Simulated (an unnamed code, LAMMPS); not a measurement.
# Liquid (Cs,Li)Cl at 1300 K (106 atoms): cost and accuracy of settings, part 2 of 3

One fixed geometry of liquid (Cs,Li)Cl at 1300 K (106 atoms) is solved on a ladder of settings. A setting counts as converged where the r.m.s. difference of forces stays under 1 % of the r.m.s. force.

unnamed code; Kohn-Sham DFT, PBE, PAW (set soft_2), plane waves.

The cell: 12 Cs, 41 Li and 53 Cl. The network of bonds at the start is that of the classical potential that made the cell. The ion parameters were fitted for water, not for melts. Sampling is at Γ alone, for a cell whose shortest periodic width is 15 Å. The levels lack spin–orbit coupling.

So far. Step 4 (Support functions medium): Forces differ from the reference by 0.13 meV/Å r.m.s., 0.039 % of their size, well within a tolerance of 1 %. It took 3 min and 17 cycles; the reference's time can't be set against it, since the two runs asked for unlike analyses.

**5. Charge -1 (smearing 0.025 eV, spin polarised)**

One electron is added with the atoms held, which probes the frontier levels; spin is allowed. Besides, the occupations change to fermi-dirac smearing of 0.025 eV.

This step: Kohn-Sham DFT, PBE, PAW (set soft_2), plane waves (unnamed code).

The input, input.yaml:

```yaml
crystal:
  lattice:
    - [14.9841, 0.0, 0.0]
    - [0.0, 14.9841, 0.0]
    - [0.0, 0.0, 14.9841]
  atoms:
    [... the 106 atom lines of step 3 ...]
total_charge: -1
kpoints:
  mp_grid: { grid: [1, 1, 1] }
hamiltonian:
  xc: pbe
scf:
  occupations: { method: fermi_dirac, width: 0.025 }
  lower_state_search: "off"
output:
  forces: true
  stress: true
  populations: true
  dos:
    method: { smearing: { sigma: 0.1 } }
    de: 0.1
    projected: { site_lists: { Cl: [Cl], Cs: [Cs], Li: [Li] } }
  eigenvalues: true
  write_density: true
  write_potential: true
  volumetric_format: npy
magnetization:
  spin_polarized: true
```

The run is started by

```bash
$ dft run input.yaml --threads 8 --pin off --max-ram 15872MiB --backend cpu --events-out ev --progress --plain --runs-dir out
```

Numbers of over 12 decimals in the logs are rounded to 6 here.

The log of the run:

```text
[...]
Crystal: 106 atoms, lattice volume = 3364.279 Å³
Basis set: ecut = 420 eV, 65699 PW (Γ), exchange–correlation on 216×216×216 points (8 copies of the dense FFT grid, shifted against one another)
Bands: 408, of which v1, the nominal top of the filled ones, is band 302 counted from 1 (301 counted from 0)
Symmetry: 1 space group operations
[...]
k-points: 1
[...]
SCF iter   1: F=—  HF=-133855.097762 eV  |F-HF|=—  |Δ(HF+E_count)|=         —  Δρ=1.35e-2 (↑1.35e-2 ↓1.35e-2)  dr2=7.49e1  dr2_m=0.00e0  M=0.000 μB ∫|m|=0.000 μB  β_m=0.30  ethr=3.10e-3  ⟨swp⟩=8.0  Hψ=1888  notcnv=0  defer=80
[...]
spin=Collinear: Resta preconditioning applied to the charge; magnetization (m = ρ↑ − ρ↓) channel mixes plain (no charge-response kernel on spin).
SCF iter   2: F=—  HF=-133840.877206 eV  |F-HF|=—  |Δ(HF+E_count)|=    1.42e1  Δρ=8.68e-3 (↑8.68e-3 ↓8.68e-3)  dr2=3.31e1  dr2_m=0.00e0  M=0.000 μB ∫|m|=0.000 μB  β_m=0.57  ethr=3.10e-3  ⟨swp⟩=4.0  Hψ=743  notcnv=0  defer=98
SCF iter   3: F=—  HF=-133829.714716 eV  |F-HF|=—  |Δ(HF+E_count)|=    1.12e1  Δρ=2.24e-3 (↑2.24e-3 ↓2.24e-3)  dr2=2.37e0  dr2_m=0.00e0  M=0.000 μB ∫|m|=0.000 μB  β_m=0.70  ethr=3.10e-3  ⟨swp⟩=3.0  Hψ=749  notcnv=0  defer=97
[...]
SCF iter  13: F=—  HF=-133829.507221 eV  |F-HF|=—  |Δ(HF+E_count)|=   3.79e-7  Δρ=6.28e-7 (↑6.28e-7 ↓6.02e-7)  dr2=1.00e-7  dr2_m=6.50e-11  M=0.479 μB ∫|m|=0.492 μB  β_m=0.96  ethr=1.45e-10  ⟨swp⟩=3.5  Hψ=1223  notcnv=0  defer=200
SCF iter  14: F=-133829.507221 eV  HF=-133829.507221 eV  |F-HF|=9.17e-9  |Δ(HF+E_count)|=   7.03e-8  Δρ=2.21e-7 (↑2.21e-7 ↓1.66e-7)  dr2=1.62e-8  dr2_m=1.56e-10  M=0.479 μB ∫|m|=0.492 μB  ethr=1.66e-11  ⟨swp⟩=22.5  Hψ=7057  notcnv=0
SCF 1 converged in 14 iterations: F = -133829.507221 eV  dr2 = 1.62e-8
[...]
SCF converged after 14 iterations
Magnetization: 0.4792 μB (301.7396 up, 301.2604 down)
Absolute magnetization: 0.4919 μB (∫|ρ↑−ρ↓|, with the PAW one-centre terms)
[...]
Per-site moments (μB) at R_I (Å): [(0.001364, 1.253997), (0.00121269, 1.353436), (0.000371734, 1.211558), (0.000311513, 1.210987), (0.00032645, 1.290495), [...]
Free energy (F): -133829.507221 eV
[...]
Internal energy: -133829.478546 eV  (E = F + TS)
E sigma→0 (E₀):  -133829.492883 eV
Entropy (-TS):   -0.028675 eV (-0.271 meV/atom)
Fermi energy:    3.665658 eV
[...]
Σ components = -133829.507221   (vs F -133829.507221, Δ=0.00e0)
--- Forces (eV/Å), atoms counted from 1 ---
  atom   1  Cs     0.62471900    -0.24203430    -0.59270019
  atom   2  Cs     0.19149121     0.05700098     0.06514646
  atom   3  Cs    -0.75884700     0.74401472     0.46354839
  atom   4  Cs     0.08523425     0.02727326     1.18090481
[...]
atom 106  Cl     0.06104176    -0.09423964    -0.14429010
  max |Σ_I F_I| component: 3.47e-5 eV/Å
--- Stress (GPa, compression-positive) ---
       -0.419775      -0.030731      -0.213065
       -0.030731      -0.901400       0.266495
       -0.213065       0.266495      -0.452690
  P = ⅓ Tr σ = -0.5913 GPa (-5.913 kbar)
--- Band table (eV) ---
[...]
--- Löwdin populations: 106 sites ---
  site symbol       q [e]    m [muB]
     0     Cs      8.2251     0.0388
     1     Cs      8.1803     0.0140
     2     Cs      8.1798     0.0042
[...]
105     Cl      7.6965     0.0032
  spilling = 0.005850 (of n_electrons = 603.000000)
```

Run time: 79 s. Hardware: 8 threads of AMD EPYC 7R43, shared host; peak memory 7.1 GiB; 9.8 min of CPU time.

The program notes that spin was on with no starting moments.

Keys that differ from the reference: magnetization.spin_polarized = true, scf.lower_state_search = "off", scf.occupations.width = 0.025 and total_charge = -1.

Forces differ from the reference by 38 meV/Å r.m.s., 11 % of their size. It took 79 s and 14 cycles; the reference's time can't be set against it, since the two runs asked for unlike analyses. The charged cell sits on a uniform background, and 2 levels, counted over both spins, are partly filled, with a moment of 0.48 μB; smearing, self-interaction or a start without moments can each leave the charge so.

Numbers from this run:

```yaml
free_energy: -133829.5072 eV
free_energy_per_atom: -1262.5425 eV/atom
scf_cycles: 14
pressure: -0.5913 GPa
r_m_s_force_component: 0.3384 eV/Å
longest_force: 1.583 eV/Å
fermi_energy: 3.666 eV
levels_partly_filled_by_over_2_per_cent: 2
total_moment: 0.4792 μB
absolute_moment: 0.4919 μB
spilling_of_the_projection: 0.00585
```

Length of the force by element and coordination:

| element | coordination | atoms | mean length of the force (eV/Å) | spread | least | most |
| --- | --- | --- | --- | --- | --- | --- |
| Cl | all | 53 | 0.580 | 0.290 | 0.124 | 1.58 |
| Cl | 3 | 16 | 0.383 | 0.193 | 0.124 | 0.933 |
| Cl | 4 | 27 | 0.635 | 0.269 | 0.229 | 1.58 |
| Cl | 5 | 10 | 0.745 | 0.303 | 0.281 | 1.18 |
| Cs | all | 12 | 0.719 | 0.355 | 0.210 | 1.37 |
| Cs | 3 | 1 | 0.210 | 0 | 0.210 | 0.210 |
| Cs | 4 | 3 | 0.811 | 0.344 | 0.355 | 1.18 |
| Cs | 5 | 3 | 0.504 | 0.0978 | 0.374 | 0.610 |
| Cs | 6 | 5 | 0.893 | 0.334 | 0.481 | 1.37 |
| Li | all | 41 | 0.360 | 0.166 | 0.0668 | 0.780 |
| Li | 2 | 2 | 0.126 | 0.0587 | 0.0668 | 0.184 |
| Li | 3 | 16 | 0.400 | 0.168 | 0.150 | 0.780 |
| Li | 4 | 21 | 0.355 | 0.154 | 0.115 | 0.692 |
| Li | 5 | 2 | 0.326 | 0.118 | 0.207 | 0.445 |

Löwdin charges by element and coordination (they lack the spilled electrons, 0.033 e an atom on average):

| element | coordination | atoms | mean charge (e) | spread | least | most |
| --- | --- | --- | --- | --- | --- | --- |
| Cl | all | 53 | -0.682 | 0.0205 | -0.745 | -0.643 |
| Cl | 3 | 16 | -0.687 | 0.0232 | -0.745 | -0.652 |
| Cl | 4 | 27 | -0.681 | 0.0186 | -0.729 | -0.643 |
| Cl | 5 | 10 | -0.677 | 0.0195 | -0.706 | -0.653 |
| Cs | all | 12 | 0.813 | 0.0198 | 0.775 | 0.837 |
| Cs | 3 | 1 | 0.820 | 0 | 0.820 | 0.820 |
| Cs | 4 | 3 | 0.816 | 0.0289 | 0.775 | 0.837 |
| Cs | 5 | 3 | 0.805 | 0.0232 | 0.775 | 0.832 |
| Cs | 6 | 5 | 0.815 | 0.0075 | 0.806 | 0.827 |
| Li | all | 41 | 0.706 | 0.0157 | 0.658 | 0.761 |
| Li | 2 | 2 | 0.733 | 0.0279 | 0.705 | 0.761 |
| Li | 3 | 16 | 0.708 | 0.0177 | 0.658 | 0.739 |
| Li | 4 | 21 | 0.701 | 0.0085 | 0.685 | 0.720 |
| Li | 5 | 2 | 0.700 | 0.0042 | 0.696 | 0.704 |

States in the cell by windows of 1 eV, zero at the Fermi level; the larger projections on atomic orbitals stand beside the total:

```csv
from (eV),to (eV),total up,total down,Cl p,Li s,Cs p,Cl s
-18,-17,19.4,19.4,0.0,2.1,0.2,35.9
-17,-16,31.5,31.5,0.1,2.4,0.2,59.7
-16,-15,2.2,2.2,0.0,0.1,0.0,4.1
-15,-12,0.0,0.0,0.0,0.0,0.0,0.0
-12,-11,1.3,1.3,0.0,0.0,2.6,0.0
-11,-10,31.2,31.3,2.2,0.2,59.6,0.4
-10,-9,3.4,3.4,0.3,0.0,6.5,0.1
-9,-7,0.0,0.0,0.0,0.0,0.0,0.0
-7,-6,22.4,22.3,41.0,2.6,0.3,0.2
-6,-5,74.4,74.4,141.1,3.6,1.3,0.3
-5,-4,58.4,58.5,113.4,0.9,1.0,0.1
-4,-3,3.8,3.9,7.5,0.0,0.0,0.0
-3,-1,0.0,0.0,0.0,0.0,0.0,0.0
-1,0,0.8,0.6,0.0,0.6,0.0,0.2
0,1,4.6,4.8,0.6,3.9,0.0,0.7
1,2,23.0,23.0,2.1,14.1,0.1,1.6
2,3,36.2,36.1,2.0,14.0,0.1,1.0
```

Between -26 and -18 eV lie 24 more states.

The stored curve holds about 521 of the 603 electrons; the rest, give or take the few that broadening carries across the Fermi level, lie in deeper levels below its range.

The levels nearest the highest filled one (over half full), pooled over k-points and spins:

```
level less the highest filled one (eV)  occupation
                                 -3.90           1
                                 -3.88           1
                                 -3.88           1
                                 -3.70           1
                                 -3.70           1
                                     0        0.74
                                0.0522        0.26
                                 0.548           0
                                 0.732           0
                                 0.751           0
                                 0.770           0
                                 0.916           0
```

Electrostatic potential energy in the bc plane at fractional x = 0.316, with atoms of Cs and Li and Cl within 0.2 Å of it. With pseudopotentials it is smooth inside the atoms' cores, unlike the true potential.

Ten even steps from '0' (-32 eV) to '9' (6 eV), each cell a mean:
```
489999997211599999999999999987544579984000
899888899989999999999999999999988999998656
999888999999999999999999999999988899999999
999999999999999999988999999999621269998899
853489999999986788877899999999500058998889
710169988889975688877899999999875689999999
976689842378998999999987789999999999999999
999999742368999999999820016999999999999999
999999888889999999999820016999999999997557
899999888899999999999986679999999999972003
899888876899999999999999999999999999985336
999999988999877788999999999999999999999999
999999999997522236899999999976799999999999
789999999986322225899999998400049999988656
258999999998532247899999998400049999874222
247999999999887788999999999977799999862233
368999987689999999999999999999999999985322
889999973258999999999999999999999999998877
999999997789999999999999999999999999999999
999999999988999999999999999999999999999999
999999999989999999999999999999888999999999
999999999999999999999999999987544578999999
999999998534799999999999999973233247999878
599999994000289999988999999873232247985100
```
Columns run along b (15.0 Å; values clipped at the 3rd and 97th percentile), rows up along c (15.0 Å). Atoms in or near the plane, at fractional coordinates: Cs at (0.97, 0.36), Cs at (0.75, 0.04), Li at (0.20, 0.70), Cl at (0.57, 0.66), Cl at (0.69, 0.41), Cl at (0.96, 0.99), Cl at (0.25, 0.01).

Valence density in the bc plane at fractional x = 0.316, with atoms of Cs and Li and Cl within 0.2 Å of it. It is the smooth field of the valence electrons, not physical close to the nuclei.

Values in e/Å³, 13 rows by 16 columns, each cell a mean:
```
0.4 0.0 0.1 0.7 0.8 0.1 0.0 0.1 0.0 0.0 0.0 0.3 0.4 0.1 0.6 1.2
0.1 0.1 0.0 0.0 0.0 0.1 0.0 0.0 0.0 0.0 0.0 0.3 0.7 0.2 0.1 0.1
0.9 0.8 0.1 0.0 0.2 0.7 0.3 0.1 0.0 0.0 0.0 0.7 1.4 0.4 0.0 0.1
0.6 0.6 0.3 1.7 0.1 0.3 0.2 0.1 0.4 0.6 0.1 0.1 0.2 0.1 0.0 0.1
0.1 0.0 0.1 0.4 0.0 0.0 0.0 0.1 1.1 1.3 0.3 0.0 0.0 0.0 0.4 0.7
0.2 0.1 0.4 0.5 0.1 0.0 0.0 0.0 0.2 0.2 0.1 0.0 0.0 0.1 0.8 1.2
0.0 0.0 0.1 0.2 0.2 0.6 0.3 0.0 0.0 0.0 0.2 0.3 0.1 0.0 0.1 0.1
0.4 0.0 0.0 0.0 0.5 1.0 0.7 0.0 0.0 0.1 1.1 1.3 0.3 0.0 0.3 0.7
0.7 0.1 0.1 0.2 0.2 0.2 0.1 0.0 0.0 0.0 0.3 0.5 0.1 0.0 0.6 0.7
0.1 0.0 0.3 1.0 0.3 0.0 0.0 0.0 0.0 0.0 0.0 0.0 0.0 0.1 0.2 0.3
0.0 0.0 0.1 0.2 0.1 0.0 0.0 0.0 0.0 0.0 0.0 0.0 0.1 0.2 0.1 0.0
0.0 0.0 0.0 0.1 0.1 0.0 0.0 0.0 0.0 0.0 0.1 0.4 0.5 0.1 0.0 0.1
0.3 0.0 0.1 1.1 1.1 0.2 0.0 0.0 0.0 0.0 0.1 0.9 0.8 0.4 0.5 1.1
```
Columns run along b (15.0 Å), rows up along c (15.0 Å). Atoms in or near the plane, at fractional coordinates: Cs at (0.97, 0.36), Cs at (0.75, 0.04), Li at (0.20, 0.70), Cl at (0.57, 0.66), Cl at (0.69, 0.41), Cl at (0.96, 0.99), Cl at (0.25, 0.01).

**6. Cutoff 200 eV**

A lower cutoff means fewer plane waves; the question is what that does to the forces. It goes from 420 to 200 eV.

input.yaml, the sections that differ from step 5:

```yaml
scf:
  occupations: { method: fermi_dirac, width: 0.05 }
output:
  forces: true
  stress: true
  populations: true
  dos:
    method: { smearing: { sigma: 0.08 } }
    de: 0.1
    projected: { site_lists: { Cl: [Cl], Cs: [Cs], Li: [Li] } }
  eigenvalues: true
basis:
  ecutwfc: "200 eV"
# crystal, kpoints, hamiltonian: as in step 5
# total_charge: removed
# magnetization: removed
```

The log of the run:

```text
Warning: basis.ecutwfc = 200 eV is below the records' recommended 420 eV, and the density's cutoff is lower with it unless basis.ecutrho_ratio is high enough to keep the records' density cutoff: compare with a run at a higher cutoff
[...]
Crystal: 106 atoms, lattice volume = 3364.279 Å³
Basis set: ecut = 200 eV, 21631 PW (Γ), exchange–correlation on 144×144×144 points (8 copies of the dense FFT grid, shifted against one another)
Bands: 407, of which v1, the nominal top of the filled ones, is band 301 counted from 1 (300 counted from 0)
Symmetry: 1 space group operations
[...]
k-points: 1
[...]
SCF iter   1: F=—  HF=-133801.932543 eV  |F-HF|=—  |Δ(HF+E_count)|=         —  Δρ=8.45e-3  dr2=8.02e-1  ethr=1.77e-3  ⟨swp⟩=7.0  Hψ=1828  notcnv=0  defer=66
[...]
SCF iter   8: F=-133801.767055 eV  HF=-133801.767055 eV  |F-HF|=1.36e-8  |Δ(HF+E_count)|=   3.57e-7  Δρ=9.30e-7  dr2=3.79e-8  ethr=1.66e-11  ⟨swp⟩=18.0  Hψ=2154  notcnv=0
SCF 1 converged in 8 iterations: F = -133801.767055 eV  dr2 = 3.79e-8
[...]
SCF converged after 8 iterations
Free energy (F): -133801.767055 eV
[...]
Internal energy: -133801.767055 eV  (E = F + TS)
E sigma→0 (E₀):  -133801.767055 eV
Fermi energy:    1.870339 eV
[...]
--- Forces (eV/Å), atoms counted from 1 ---
  atom   1  Cs     0.68788076    -0.31301441    -0.56353379
  atom   2  Cs     0.19464570     0.05607573     0.05553431
  atom   3  Cs    -0.80600247     0.79731426     0.48268738
  atom   4  Cs     0.10409119     0.04491108     1.20263837
  atom   5  Cs    -0.17311440    -0.03769435    -0.62496548
  atom   6  Cs     0.07406815    -0.12666210    -0.57543898
  atom   7  Cs     0.11856776    -0.25846548     0.04977075
  atom   8  Cs    -1.16216899     0.57530117     0.51276364
  atom   9  Cs    -0.53949089     0.47135632     0.53732490
  atom  10  Cs    -0.31145138    -0.19325433     0.34208293
  atom  11  Cs     0.34371400     0.28269808    -0.04548309
  atom  12  Cs     0.30272234    -0.15375090     0.10624717
  atom  13  Li     0.15544560     0.01099360     0.10552805
  atom  14  Li     0.13026215     0.08210321     0.37175826
[...]
atom 105  Cl     0.30962142     0.26404760     0.51887736
  atom 106  Cl    -0.03167574    -0.09723731    -0.17285736
  max |Σ_I F_I| component: 1.12e-3 eV/Å
--- Stress (GPa, compression-positive) ---
       -0.339171      -0.039199      -0.205545
       -0.039199      -0.759359       0.264558
       -0.205545       0.264558      -0.364344
  P = ⅓ Tr σ = -0.4876 GPa (-4.876 kbar)
--- Band table (eV) ---
[...]
--- Löwdin populations: 106 sites ---
  site symbol       q [e]
     0     Cs      8.1437
     1     Cs      8.1401
     2     Cs      8.1691
[...]
105     Cl      7.6979
  spilling = 0.005792 (of n_electrons = 602.000000)
```

Run time: 14 s. Hardware: 8 threads; peak memory 1.7 GiB.

The program notes that the cutoff lies under the one recommended for these potentials.

Forces differ from the reference by 16 meV/Å r.m.s., 4.5 % of their size, over a tolerance of 1 %; the energy by +296 meV/atom, the pressure by +0.075 GPa and the gap by -0.0067 eV. The setting is coarser than the default on purpose.

**7. Accuracy high**

The program's preset is set to high. The cutoff stays at 420 eV, so this doesn't test the plane-wave basis.

input.yaml, as its differences from that of step 6:

```diff
@@ -18,3 +18,3 @@
   dos:
-    method: { smearing: { sigma: 0.08 } }
+    method: { smearing: { sigma: 0.1 } }
     de: 0.1
@@ -22,3 +22,2 @@
   eigenvalues: true
-basis:
-  ecutwfc: "200 eV"
+accuracy: high
```

The log of the run:

```text
[...]
Crystal: 106 atoms, lattice volume = 3364.279 Å³
Basis set: ecut = 420 eV, 65699 PW (Γ), exchange–correlation on 240×240×240 points (8 copies of the dense FFT grid, shifted against one another)
Bands: 407, of which v1, the nominal top of the filled ones, is band 301 counted from 1 (300 counted from 0)
Symmetry: 1 space group operations
[...]
k-points: 1
[...]
SCF iter   1: F=—  HF=-133833.192848 eV  |F-HF|=—  |Δ(HF+E_count)|=         —  Δρ=8.15e-4  dr2=7.19e-2  ethr=1.77e-3  ⟨swp⟩=7.0  Hψ=1851  notcnv=0  defer=77
[...]
SCF iter   8: F=-133833.130088 eV  HF=-133833.130088 eV  |F-HF|=5.47e-9  |Δ(HF+E_count)|=   3.28e-8  Δρ=4.78e-7  dr2=1.28e-8  ethr=1.66e-11  ⟨swp⟩=18.0  Hψ=2548  notcnv=0
SCF iter   9: F=-133833.130088 eV  HF=-133833.130088 eV  |F-HF|=1.46e-10  |Δ(HF+E_count)|=   1.05e-9  Δρ=1.35e-7  dr2=9.86e-10  ethr=1.00e-12  ⟨swp⟩=3.0  Hψ=1511  notcnv=0
SCF 1 converged in 9 iterations: F = -133833.130088 eV  dr2 = 9.86e-10
[...]
SCF converged after 9 iterations
Free energy (F): -133833.130088 eV
[...]
Internal energy: -133833.130088 eV  (E = F + TS)
E sigma→0 (E₀):  -133833.130088 eV
Fermi energy:    1.856824 eV
[...]
Σ components = -133833.130088   (vs F -133833.130088, Δ=0.00e0)
--- Forces (eV/Å), atoms counted from 1 ---
  atom   1  Cs     0.68830860    -0.30976832    -0.55855845
  atom   2  Cs     0.19260748     0.05171371     0.05030236
  atom   3  Cs    -0.80075793     0.78692063     0.48097604
  atom   4  Cs     0.10369250     0.04770508     1.18792773
[...]
atom 106  Cl    -0.03340659    -0.10606544    -0.17148020
  max |Σ_I F_I| component: 7.16e-6 eV/Å
--- Stress (GPa, compression-positive) ---
       -0.396447      -0.027025      -0.205402
       -0.027025      -0.863554       0.255735
       -0.205402       0.255735      -0.428730
  P = ⅓ Tr σ = -0.5629 GPa (-5.629 kbar)
--- Band table (eV) ---
[...]
--- Löwdin populations: 106 sites ---
  site symbol       q [e]
     0     Cs      8.1433
     1     Cs      8.1397
     2     Cs      8.1687
[...]
105     Cl      7.6974
  spilling = 0.005741 (of n_electrons = 602.000000)
```

Elapsed: 48 s, on 8 threads; peak memory 4.4 GiB; 5.6 min of CPU time.

Forces differ from the reference by 0.003 meV/Å r.m.s., 9.0e-4 % of their size.

**8. Another try, on a changed input**

The input is spoilt on purpose; the run shows how that looks.

This step: Kohn-Sham DFT, scan0x, PAW (set soft_2), plane waves (unnamed code).

input.yaml, the sections that differ from step 7:

```yaml
hamiltonian:
  xc: scan0x
scf:
  occupations: { method: fermi_dirac, width: 0.05 }
  max_iter: 100
output:
  forces: true
# crystal, kpoints: as in step 7
# accuracy: removed
```

The log of the run:

```text
Error: YAML parse error: error: line 116 column 7: hamiltonian.xc: unknown variant `scan0x`, expected one of `lda`, `lda-pw`, `pw92`, `pbe`, `pbesol`, `rpbe`, `revpbe`, `blyp`, `pbe0`, `revpbe0`, `b3lyp`, `b3lyp5`, `hse06`, `wpbeh`, `hiss`, `lc_wpbe`, `cam_b3lyp`, `hf`, `r2scan`, `r2scanh`, `r2scan0`, `r2scan50`
   --> <input>:116:7
    |
114 |   mp_grid: { grid: [1, 1, 1] }
115 | hamiltonian:
116 |   xc: scan0x
    |       ^ hamiltonian.xc: unknown variant `scan0x`, expected one of `lda`, `lda-pw`, `pw92`, `pbe`, `pbesol`, `rpbe`, `revpbe`, `blyp`, `pbe0`, `revpbe0`, `b3lyp`, `b3lyp5`, `hse06`, `wpbeh`, `hiss`, `lc_wpbe`, `cam_b3lyp`, `hf`, `r2scan`, `r2scanh`, `r2scan0`, `r2scan50`
117 | scf:
118 |   occupations: { method: fermi_dirac, width: 0.05 }
    |
```

The job ended after 0.06 s (8 threads; peak memory 0.028 GiB).

The run ended with an error.

The program's message: “Error: YAML parse error: error: line 116 column 7: hamiltonian.xc: unknown variant `scan0x`, expected one of `lda`, `lda-pw`, `pw92`, `pbe`, `pbesol`, `rpbe`, `revpbe`, `blyp`, `pbe0`, `revpbe0`, `b3l …”

The fault in the input: an unknown functional (hamiltonian.xc = "scan0x"). The fix is to type the functional by a name that the program lists.

(Part 2 of 3 ends here.)

[Logs are printed without paths, hosts, clocks, repeated set-up lines and the standing remarks that a program may print on its own settings, such as how far it seeks lower states.]

[Hosts, paths, dates, database ids (printed as entryN), source tags and the programs' standing remarks are cut or masked in the printed files.]
